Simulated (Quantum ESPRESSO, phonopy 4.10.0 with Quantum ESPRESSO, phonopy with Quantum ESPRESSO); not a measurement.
# WSe2, 3 layers: zone-centre modes from displaced atoms, part 2 of 2

Is this structure of WSe2, 3 layers stable at the zone centre?

Quantum ESPRESSO 7.5; DFT PBEsol+D3(BJ), plane waves, GBRV ultrasoft pseudopotentials (first level; the others are named where they enter).

So far. Step 4 (From forces to phonons, Quantum ESPRESSO PBEsol+D3(BJ) …): The lowest optical mode at Γ lies at 16 cm⁻¹. The 6 lowest optical modes, in which whole layers slide or breathe, lie at 16, 26, 28 and 45 cm⁻¹.

**6. Forces on displaced atoms, Quantum ESPRESSO PBEsol+D2 (own cell)**

Level of this step: DFT PBEsol+D2, plane waves, GBRV ultrasoft pseudopotentials (Quantum ESPRESSO).

Contents of forces.py:

```python
import os
import numpy as np
from ase.io import read, write
from ase.calculators.espresso import Espresso, EspressoProfile
from glob import glob

def calculator(label):
    return Espresso(profile=EspressoProfile(command='mpirun -n 4 pw.x -nk 4', pseudo_dir=os.path.abspath('pseudo')), directory=label,
                    pseudopotentials={'W': 'W.upf', 'Se': 'Se.upf'}, kpts=(9, 9, 1),
                    input_data=dict(ecutwfc=40.0, ecutrho=240.0, occupations='smearing', smearing='gaussian', degauss=0.002, conv_thr=1e-10,
                                    mixing_beta=0.7, electron_maxstep=200, tprnfor=True, tstress=False, disk_io='none', vdw_corr='grimme-d2'))

forces = []
for name in sorted(glob('POSCAR-*')):
    atoms = read(name, format='vasp')
    atoms.calc = calculator(name.replace('POSCAR', 'disp'))
    forces.append(atoms.get_forces())
    print(name, 'energy', round(atoms.get_potential_energy(), 6), 'eV  largest force', round(float(abs(forces[-1]).max()), 5), 'eV/A', flush=True)
np.save('forces.npy', np.array(forces))
```

Contents of POSCAR:

```
W  Se
 1.0000000000000000
     1.6368715778682708   -2.8351447383332804    0.0000000000000000
     1.6368715778682708    2.8351447383332804    0.0000000000000000
     0.0000000000000000    0.0000000000000000   31.3200000000000003
 W   Se 
   3   6
Direct
  0.3333333333333333  0.6666666666666666  0.3011773000000000
  0.6666666666666665  0.3333333333333333  0.5000000000000000
  0.3333333333333333  0.6666666666666666  0.6988227000000000
  0.6666666666666665  0.3333333333333333  0.3542984000000000
  0.6666666666666665  0.3333333333333333  0.2479536000000000
  0.3333333333333333  0.6666666666666666  0.5530961000000000
  0.3333333333333333  0.6666666666666666  0.4469039000000000
  0.6666666666666665  0.3333333333333333  0.7520464000000000
  0.6666666666666665  0.3333333333333333  0.6457016000000000
```

Contents of displace.py:

```python
import phonopy
from phonopy.interface.calculator import read_crystal_structure, write_supercells_with_displacements

cell, info = read_crystal_structure('POSCAR', interface_mode='vasp')
ph = phonopy.Phonopy(cell, supercell_matrix=[1, 1, 1], primitive_matrix='P')
ph.generate_displacements(distance=0.02, is_diagonal=False)
write_supercells_with_displacements('vasp', ph.supercell, ph.supercells_with_displacements)
ph.save('phonopy_disp.yaml')
print(len(ph.supercells_with_displacements), 'displaced supercells of', len(ph.supercell), 'atoms')
```

The run is started by

```sh
$ python displace.py
$ python forces.py
```

The log of the run:

```text
[banners, grids, parts of the stress and lines that vanish by symmetry left out]
POSCAR-001 energy -10035.986122 eV  largest force 0.33219 eV/A
POSCAR-002 energy -10035.98395 eV  largest force 0.59941 eV/A
[...]
POSCAR-013 energy -10035.986701 eV  largest force 0.32774 eV/A
POSCAR-014 energy -10035.986359 eV  largest force 0.35523 eV/A
```

The job ended after 24 min (4 MPI ranks of Arm Neoverse V2, shared host; 1.6 h of CPU time).

The largest force components lie between 0.16 and 0.60 eV/Å. The forces are taken at 40 Ry, well under the cutoff of the relaxation, so they carry a larger basis error.

**7. From forces to phonons, Quantum ESPRESSO PBEsol+D2 (own cell)**

Contents of phonons.py:

```python
import numpy as np
import phonopy

ph = phonopy.load('phonopy_disp.yaml', produce_fc=False, is_nac=False)
f = np.load('forces.npy')
ph.forces = f - f.mean(axis=1, keepdims=True)
ph.produce_force_constants()
ph.symmetrize_force_constants()
ph.run_qpoints([[0, 0, 0]])
print('THz', np.round(ph.qpoints.frequencies[0], 3))
ph.set_irreps([0, 0, 0], degeneracy_tolerance=0.05)
ph.show_irreps()
```

The run is started by

```sh
$ python phonons.py
```

The log of the run:

```text
THz [-0.    -0.     0.     0.457  0.457  0.738  0.785  0.785  1.289  5.196
  5.196  5.216  5.216  5.262  5.262  7.398  7.398  7.404  7.404  7.406
  7.406  7.465  7.528  7.656  9.262  9.308  9.349]

-------------------------------
  Irreducible representations
-------------------------------
q-point: [0. 0. 0.]
Point group: -6m2
Point group at q-point: -6m2

Original rotation matrices:

     1         2         3         4         5         6
 --------  --------  --------  --------  --------  --------
  1  0  0  -1  1  0   0 -1  0   1  0  0  -1  1  0   0 -1  0
  0  1  0  -1  0  0   1 -1  0   0  1  0  -1  0  0   1 -1  0
  0  0  1   0  0 -1   0  0  1   0  0 -1   0  0  1   0  0 -1

     7         8         9        10        11        12
 --------  --------  --------  --------  --------  --------
  0 -1  0   1  0  0  -1  1  0   0 -1  0   1  0  0  -1  1  0
 -1  0  0   1 -1  0   0  1  0  -1  0  0   1 -1  0   0  1  0
  0  0 -1   0  0  1   0  0 -1   0  0  1   0  0 -1   0  0  1

Transformation matrix:

 1.000  0.000  0.000
 0.000  1.000  0.000
 0.000  0.000  1.000

Rotation matrices after transformation matrix:

     E        S3        C3        sgh       C3        S3
 --------  --------  --------  --------  --------  --------
  1  0  0  -1  1  0   0 -1  0   1  0  0  -1  1  0   0 -1  0
  0  1  0  -1  0  0   1 -1  0   0  1  0  -1  0  0   1 -1  0
  0  0  1   0  0 -1   0  0  1   0  0 -1   0  0  1   0  0 -1

    C'2       sgv       C'2       sgv       C'2       sgv
 --------  --------  --------  --------  --------  --------
  0 -1  0   1  0  0  -1  1  0   0 -1  0   1  0  0  -1  1  0
 -1  0  0   1 -1  0   0  1  0  -1  0  0   1 -1  0   0  1  0
  0  0 -1   0  0  1   0  0 -1   0  0  1   0  0 -1   0  0  1

Character table:

  1 (  -0.000): Not found. Try adjusting tolerance value in IRREPS.
    ( 3,   0.0) ( 2, 180.0) ( 0,   0.0) ( 1,   0.0) ( 0,   0.0) ( 2, 180.0)
    ( 1, 180.0) ( 1,   0.0) ( 1, 180.0) ( 1,   0.0) ( 1, 180.0) ( 1,   0.0)

  4 (   0.457): E''
    ( 2,   0.0) ( 1,   0.0) ( 1, 180.0) ( 2, 180.0) ( 1, 180.0) ( 1,   0.0)
    ( 0,   0.0) ( 0,   0.0) ( 0,   0.0) ( 0,   0.0) ( 0,   0.0) ( 0,   0.0)

  6 (   0.738): Not found. Try adjusting tolerance value in IRREPS.
    ( 3,   0.0) ( 0,   0.0) ( 0,   0.0) ( 3,   0.0) ( 0,   0.0) ( 0,   0.0)
    ( 1,   0.0) ( 1,   0.0) ( 1,   0.0) ( 1,   0.0) ( 1,   0.0) ( 1,   0.0)

  9 (   1.289): A2''
    ( 1,   0.0) ( 1, 180.0) ( 1,   0.0) ( 1, 180.0) ( 1,   0.0) ( 1, 180.0)
    ( 1, 180.0) ( 1,   0.0) ( 1, 180.0) ( 1,   0.0) ( 1, 180.0) ( 1,   0.0)

 10 (   5.196): Not found. Try adjusting tolerance value in IRREPS.
    ( 6,   0.0) ( 1,   0.0) ( 3, 180.0) ( 2, 180.0) ( 3, 180.0) ( 1,   0.0)
    ( 0,   0.0) ( 0,   0.0) ( 0,   0.0) ( 0,   0.0) ( 0,   0.0) ( 0,   0.0)

 16 (   7.398): Not found. Try adjusting tolerance value in IRREPS.
    ( 6,   0.0) ( 1, 180.0) ( 3, 180.0) ( 2,   0.0) ( 3, 180.0) ( 1, 180.0)
    ( 0,   0.0) ( 0,   0.0) ( 0,   0.0) ( 0,   0.0) ( 0,   0.0) ( 0,   0.0)

 22 (   7.465): A1'
    ( 1,   0.0) ( 1,   0.0) ( 1,   0.0) ( 1,   0.0) ( 1,   0.0) ( 1,   0.0)
    ( 1,   0.0) ( 1,   0.0) ( 1,   0.0) ( 1,   0.0) ( 1,   0.0) ( 1,   0.0)

 23 (   7.528): A2''
    ( 1,   0.0) ( 1, 180.0) ( 1,   0.0) ( 1, 180.0) ( 1,   0.0) ( 1, 180.0)
    ( 1, 180.0) ( 1,   0.0) ( 1, 180.0) ( 1,   0.0) ( 1, 180.0) ( 1,   0.0)

 24 (   7.656): A1'
    ( 1,   0.0) ( 1,   0.0) ( 1,   0.0) ( 1,   0.0) ( 1,   0.0) ( 1,   0.0)
    ( 1,   0.0) ( 1,   0.0) ( 1,   0.0) ( 1,   0.0) ( 1,   0.0) ( 1,   0.0)

 25 (   9.262): Not found. Try adjusting tolerance value in IRREPS.
    ( 3,   0.0) ( 1, 180.0) ( 3,   0.0) ( 1, 180.0) ( 3,   0.0) ( 1, 180.0)
    ( 1, 180.0) ( 3,   0.0) ( 1, 180.0) ( 3,   0.0) ( 1, 180.0) ( 3,   0.0)
```

Worked out from the results:

```yaml
highest_optical_zone_centre_mode_no_lo_to_term: 311.9 cm⁻¹
lowest_optical_zone_centre_mode: 15.24 cm⁻¹
```

No LO-TO term; unit eigenvectors of the mass-weighted matrix. Modes at Γ, with each element's share of the kinetic energy:

```
mode  frequency (cm⁻¹)  W %  Se %
   1               0.0   54    46
   2               0.0   54    46
   3               0.0   54    46
   4              15.2   54    46
   5              15.2   54    46
   6              24.6   54    46
   7              26.2   54    46
   8              26.2   54    46
   9              43.0   55    45
  10             173.3    0   100
  11             173.3    0   100
  12             174.0    0   100
  13             174.0    0   100
  14             175.5    0   100
  15             175.5    0   100
  16             246.8   46    54
  17             246.8   46    54
  18             247.0   46    54
  19             247.0   46    54
  20             247.1   46    54
  21             247.1   46    54
  22             249.0    0   100
  23             251.1    0   100
  24             255.4    0   100
  25             309.0   46    54
  26             310.5   46    54
  27             311.9   45    55
```

Displacements in mode 5 (15.2 cm⁻¹), the largest set to 1:
```
W1   0.99 -0.57  0.00
W2   0.00  0.00  0.00
W3  -0.99  0.57  0.00
Se4  0.98 -0.56  0.00
Se5  1.00 -0.57  0.00
Se6 -0.02  0.01  0.00
Se7  0.02 -0.01  0.00
Se8 -1.00  0.57  0.00
Se9 -0.98  0.56  0.00
```

Displacements in mode 13 (174.0 cm⁻¹), the largest set to 1:
```
W1   0.01  0.00  0.00
W2  -0.01  0.00  0.00
W3   0.01  0.00  0.00
Se4  1.00 -0.40  0.00
Se5 -0.99  0.40  0.00
Se6 -0.01  0.00  0.00
Se7 -0.01  0.00  0.00
Se8 -0.99  0.40  0.00
Se9  1.00 -0.40  0.00
```

The highest optical mode goes from 313.0 cm⁻¹ in the first level to 311.9 cm⁻¹, in a cell 2.2 % larger. The 6 lowest optical modes, in which whole layers slide or breathe, lie at 15, 25, 26 and 43 cm⁻¹.

**8. The two compared: Quantum ESPRESSO PBEsol+D3(BJ) GBRV ultrasoft 40 (own cell) and Quantum ESPRESSO PBEsol+D2 GBRV ultrasoft 40 (own cell)**

Modes are matched by rank at each shared wavevector, so modes of unlike symmetry can be paired where their order differs.

Worked out from the results:

```yaml
root_mean_square_difference: 1.8 cm⁻¹
largest_difference: 2.44 cm⁻¹
```

The 12 of 24 modes that differ most. Frequencies side by side:

```
q (reciprocal lattice)  mode  Quantum ESPRESSO PBEsol+D3(BJ) GBRV ultrasoft 40 (own cell) (cm⁻¹)  Quantum ESPRESSO PBEsol+D2 GBRV ultrasoft 40 (own cell) (cm⁻¹)
                 0 0 0     9                                                               45.42                                                           42.98
                 0 0 0    12                                                               175.9                                                             174
                 0 0 0    13                                                               175.9                                                             174
                 0 0 0    14                                                               177.4                                                           175.5
                 0 0 0    16                                                               248.8                                                           246.8
                 0 0 0    17                                                               248.8                                                           246.8
                 0 0 0    18                                                               249.3                                                             247
                 0 0 0    19                                                               249.3                                                             247
                 0 0 0    20                                                               249.3                                                           247.1
                 0 0 0    21                                                               249.3                                                           247.1
                 0 0 0    25                                                               311.3                                                             309
                 0 0 0    26                                                               312.5                                                           310.5
```

The largest difference on the solved modes is 2.4 cm⁻¹, 0.78 % of the first level's highest frequency.

**9. The ladder**

Results and cost are set side by side.

Optical modes at the zone centre, no LO-TO term; the CPU times of displaced-cell rows hold their relaxation where they had one. Levels:

```
                                                      level  volume (Å³/atom)  highest (cm⁻¹)  median (cm⁻¹)  lowest optical (cm⁻¹)  imaginary modes  CPU time (s)
Quantum ESPRESSO PBEsol+D3(BJ) GBRV ultrasoft 40 (own cell)             31.61             313          213.1                   15.7                0         12781
    Quantum ESPRESSO PBEsol+D2 GBRV ultrasoft 40 (own cell)              32.3           311.9          211.2                   15.2                0         13567
```

The highest mode spans 311.9 to 313.0 cm⁻¹ over the rows.

**10. Outcome**

| Quantity | Value |
| --- | --- |
| space group after relaxation | P-6m2 |
| highest and lowest optical mode, Quantum ESPRESSO PBEsol+D3(BJ) GBRV ultrasoft 40 (own cell) | 313 and 16 cm⁻¹ |
| highest and lowest optical mode, Quantum ESPRESSO PBEsol+D2 GBRV ultrasoft 40 (own cell) | 312 and 15 cm⁻¹ |
| highest optical zone-centre mode (no LO-TO term) (first level) | 313.0 cm⁻¹ |

What this shows: With Quantum ESPRESSO PBEsol+D3(BJ) the optical modes of WSe2 at the zone centre run from 16 to 313 cm⁻¹, so it is stable at Γ. Each in its own relaxed cell, Quantum ESPRESSO PBEsol+D2 GBRV ultrasoft 40 misses Quantum ESPRESSO PBEsol+D3(BJ) GBRV ultrasoft 40 by 0.58 % of its highest frequency (root mean square). The rigid-layer modes lie at 16, 26, 28 and 45 cm⁻¹ with PBEsol+D3(BJ); 15, 25, 26 and 43 cm⁻¹ with PBEsol+D2. For D2 with PBEsol, pw.x's default scale, that of PBE, was used. Where modes are paired by rank, a crossing of modes can hide larger changes than these shares show. No row of the table has an imaginary mode at the zone centre; other wavevectors were not solved. These are harmonic frequencies at zero temperature: anharmonic shifts and linewidths and thermal expansion are left out. Spin-orbit coupling is left out, which can matter for the heavy elements here. The sheet is repeated along c with vacuum between and no cut of the Coulomb interaction. The slab follows the bulk's usual stacking. Volumes include the vacuum, so their changes are changes of area.

[Host names and launcher messages were left out of these logs when they were recorded.]

[Logs are printed without paths, hosts, clocks, repeated set-up lines and the standing remarks that a program may print on its own settings, such as how far it seeks lower states.]

[Hosts, paths, dates, database ids (printed as entryN), source tags and the programs' standing remarks are cut or masked in the printed files.]
